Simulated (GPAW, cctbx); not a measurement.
## RbYW2: deformation density and structure factors from DFT

Question: by how much does bonding change the X-ray structure factors of RbYW2, and what does a routine refinement make of it?

The cell comes from substitution in a known structure type and wasn't matched to any measured phase. All numbers below are calculated.

### 1. Relax the structure

The density hangs on the geometry, so cell and atoms are relaxed first, with the symmetry held. The cutoff is set higher than for the density because stress converges slowly with plane waves.

Settings: GPAW 26.7.0, PBE, 570 eV, 5×5×2 k-points (along the axes of the calculation cell), Fermi–Dirac width 0.1 eV, BFGS to 0.03 eV/Å.

```text
cell
1.0
     4.225000000    0.000000000    0.000000000
    -2.112500000    3.658957331    0.000000000
     0.000000000    0.000000000   15.928000000
W Y Rb
4 2 2
Direct
0.333333333 0.666666667 0.895500000
0.666666667 0.333333333 0.395500000
0.666666667 0.333333333 0.104500000
0.333333333 0.666666667 0.604500000
0.000000000 0.000000000 0.500000000
0.000000000 0.000000000 0.000000000
0.666666667 0.333333333 0.750000000
0.333333333 0.666666667 0.250000000
```

```console
$ OMP_NUM_THREADS=1 mpirun -n 4 gpaw python run.py > gpaw.log
```

```text
BFGS:    0      -35.317990        0.855412
BFGS:    1      -35.373642        0.819760
BFGS:    2      -35.928392        0.573521
BFGS:    3      -36.206507        0.530119
...
BFGS:   28      -45.957955        0.227796
BFGS:   29      -45.982693        0.059331
BFGS:   30      -45.984942        0.019634
cell  4.7911 4.7911 14.5262  90.00 90.00 120.00
volume 288.772 A^3, largest force 0.022 eV/A, largest stress 0.06 GPa
```

The cell moved far, while the k-mesh and basis were chosen for the start, so the final shape may be somewhat biased.

After 30 steps the volume has changed by +17.3 % and the energy by -10.667 eV; the largest stress left is 0.06 GPa. It took 26 min on 4 cores of Arm Neoverse V1 (shared host), peak memory 1.8 GiB.

Relaxed structure: P6_3/mmc (no. 194), a = 4.7911 Å, b = 4.7911 Å, c = 14.5262 Å, α = 90.00°, β = 90.00°, γ = 120.00°.

| atom | mult. | x | y | z |
| --- | --- | --- | --- | --- |
| W1 | 4 | 1/3 | 2/3 | 0.9946 |
| Y1 | 2 | 0 | 0 | 1/2 |
| Rb1 | 2 | 2/3 | 1/3 | 3/4 |

### 2. The all-electron density

X-rays see the whole electron density, so the PAW density is rebuilt with its core regions. Subtracting spherical free atoms from the same code cancels the cores and leaves the deformation density Δρ, the part due to bonding.

Settings: PBE, 450 eV, 6×6×2 k-points (along the axes of the calculation cell), Fermi–Dirac width 0.1 eV; primitive cell of 8 atoms.

```console
$ OMP_NUM_THREADS=1 mpirun -n 4 gpaw python run.py > gpaw.log
```

```text
|iter:   1|       0s |  -49.100457 | -0.07 |       |
|iter:   2|       3s |  -48.240216 | -1.59 | -1.13 |
|iter:   3|       6s |  -45.749482 | -1.09 | -1.18 |
...
|iter:  10|      29s |  -45.745127c| -5.91 | -3.17 |
|iter:  11|      32s |  -45.745113c| -6.94 | -4.20c|
|iter:  12|      35s |  -45.745114c| -7.67c| -4.77c|
```

```text
grid (48, 48, 144)  electrons 448.000  moved by bonding 2.113 e
deformation density beyond 0.5 A of the nuclei: max 0.094, min -0.132 e/A^3
atom        x       y       z   Voronoi charge  moment
W 1    0.3333  0.6667  0.9946     -0.171       0.00
W 2    0.6667  0.3333  0.4946     -0.171       0.00
W 3    0.6667  0.3333  0.0054     -0.171       0.00
W 4    0.3333  0.6667  0.5054     -0.171       0.00
Y 5    0.0000  0.0000  0.5000      0.046       0.00
Y 6    0.0000  0.0000  0.0000      0.046       0.00
Rb7    0.6667  0.3333  0.7500      0.297       0.00
Rb8    0.3333  0.6667  0.2500      0.297       0.00
mean inner potential of superposed free atoms 15.881 V
total magnetic moment 0.000 muB
```

Deformation density in a plane through the shortest contact of the W atom at the origin, in 0.01 e/Å³ (clipped at ±99); x from -1.6 to 4.4 Å, y from 2.4 down to -2.4 Å:

```text
  .   .  -7   2   2  -1   4   .   .  -9   4   9   4  -6   .   .
-11   .  -1   3   4   2   0   .   .   1   4   8   4   1  -1 -10
  2   2   2   4   6   7   4   1   1   0   4   6   4  -1   0   1
  4   4   2   2   5   8   9   7   3   2   3   4   3   2   3   7
  5   6   1   0   1   2   6   7   5   3   2   2   2   3   5   7
  7   8   2   2   .  -9   1   3   4   3  -8   .  -7   3   4   3
  8   8   0   .   .   .   2   1   2   1   .   .   .   2   2   0
  7   7   2   2   .  -9   1   3   4   3  -7   .  -7   3   4   3
  5   6   1   0   1   2   6   7   5   3   2   2   2   3   5   7
  4   4   2   2   5   8   9   7   3   2   3   4   3   2   3   7
  2   2   2   4   6   7   4   1   0  -1   4   6   4  -1   1   1
 -7  -8   1   3   4   2   0 -10  -1   1   5   8   4   1   . -13
  .   .  -3   2   2  -1   2   .   .  -5   5   9   4 -10   .   .
```

Atoms in or within 0.15 Å of the plane: W (4.2, -2.4), W (0.0, 0.0), W (1.4, 2.4), Y (2.8, 0.0), Y (-1.4, 2.4) Å. Dots mark points within about 0.45 Å of a nucleus; large values next to them are atomic features.

W gains most (-0.17 e) and Rb loses most (+0.30 e), as electronegativity suggests. Along the shortest contact from the W atom at the map's origin, W–Y at 2.77 Å, Δρ is +0.02 e/Å³ at the midpoint and highest, +0.04, 0.65 Å from W (points within 0.5 Å of a nucleus left out): little piles up between the atoms. At the midpoints of other shortest contacts it is +0.09 (W–W, 2.77 Å) e/Å³. Point values carry grid noise of about 0.01 e/Å³. The run needed 12 iterations, 48 s.

### 3. Structure factors

The Fourier components of Δρ, added to those of the free atoms, give the static X-ray structure factors; the Mott–Bethe relation turns them into the Fourier components V of the potential that fast electrons feel.

```text
static structure factors of the conventional cell: F in electrons, V (Mott-Bethe) in volts
   h  k  l      d  |F| table  |F| free   |F| DFT   change   |V| free  |V| DFT  change %
   0  0  2  7.2631   290.088   289.999   291.296    1.297     7.803    6.718    -13.9
   1  0  0  4.1492   101.059   100.926   101.241    0.315     1.660    1.574     -5.2
   1  0  1  3.9897    48.819    48.848    48.965    0.117     1.653    1.623     -1.8
   0  0  4  3.6316   397.214   397.200   397.758    0.558    10.064    9.947     -1.2
   1  0  2  3.6028    34.630    34.497    34.430   -0.067     0.379    0.365     -3.6
   1  0  3  3.1507    77.239    77.231    77.144   -0.087     2.033    2.047      0.7
   1  0  4  2.7327    93.637    93.558    93.337   -0.221     1.432    1.458      1.8
   0  0  6  2.4210   245.558   245.215   245.837    0.623     4.528    4.470     -1.3
   1  1  0  2.3956   365.935   365.599   364.256   -1.342     7.506    7.628      1.6
   1  0  5  2.3799    13.937    13.994    14.070    0.075     0.612    0.606     -1.1
   1  1  2  2.2750   246.423   246.007   245.035   -0.972     4.380    4.459      1.8
   1  0  6  2.0911    31.460    31.276    31.202   -0.073     0.092    0.087     -5.5
   2  0  0  2.0746    88.967    88.792    88.265   -0.527     1.244    1.280      2.9
   2  0  1  2.0538    40.519    40.547    40.545   -0.002     0.994    0.994      0.0
```

The largest X-ray change is -1.34 e on 110, 0.4 % of |F|. For electrons V goes as (Z − F)/g², so a change of F counts against Z − F, which is small at low angle and wherever the atoms' terms cancel: |V| of 002 moves by -13.9 % (7.80 to 6.72 V) against +0.4 % in |F|. The last three rows still change by up to 0.53 e; the table stops while the angles are still low. The tabulated Hartree–Fock atoms differ from the free DFT atoms by up to 0.42 e, so the choice of reference atom matters too.

### 4. What a spherical-atom refinement makes of it

Routine crystallography fits spherical atoms. To see the bias, intensities are simulated from tabulated atoms plus the DFT change ΔF, so that bonding alone can misfit (17898 reflections of the full sphere, merged to the counts below, to 0.4 Å, 0.5 % proportional noise plus counting noise, assumed isotropic U as listed, Δρ smeared by the mean U) and refined with cctbx over different ranges.

| range | data | R1 | GooF | U W1 (true 0.0043) | U Y1 (true 0.0055) | U Rb1 (true 0.0056) | largest shift (Å) | Δρ max, min (e/Å³) |
| --- | --- | --- | --- | --- | --- | --- | --- | --- |
| all data | 958 | 0.0036 | 0.94 | 0.0043 | 0.0055 | 0.0056 | 0.0000 | 0.45, -0.55 |
| low resolution, d > 0.84 | 125 | 0.0023 | 1.06 | 0.0043 | 0.0054 | 0.0056 | 0.0000 | 0.12, -0.19 |
| high order, d < 0.75 | 786 | 0.0043 | 0.93 | 0.0043 | 0.0055 | 0.0056 | 0.0000 | 0.43, -0.42 |
| occupancies free, d > 0.7 | 204 | 0.0025 | 1.01 | 0.0043 | 0.0054 | 0.0056 | 0.0000 | 0.14, -0.23 |

With all data GooF is 0.94, so at this noise the bonding hardly shows; the top residual peak lies 2.77 Å from Rb and 2.77 Å from Rb. No U is off by more than 3 s.u. at low resolution. With W1 held at 1 and the scale free, the other occupancies refine to Y1 1.000(0.001) and Rb1 1.001(0.001), within three s.u. of full.

### 5. Answer

Bonding moves 2.11 e in the primitive cell of RbYW2 and changes the structure factors of the conventional cell in the table above by at most 1.34 e (110, 0.4 %), and among reflections above 2 % of the strongest by up to 0.6 % (200). The shortest bond, W–Y, has Δρ = +0.02 e/Å³ at its midpoint. With all data GooF is 0.94, so at this noise the bonding hardly shows. Limits: static density, frozen cores, no spin–orbit coupling.

[Outputs are excerpts: Python notices, other lines and further rows are left out; steps that failed or that the build refused (PBEsol, TPSS) are not shown.]

[Logs are printed without paths, hosts, clocks, repeated set-up lines and the standing remarks that a program may print on its own settings, such as how far it seeks lower states.]
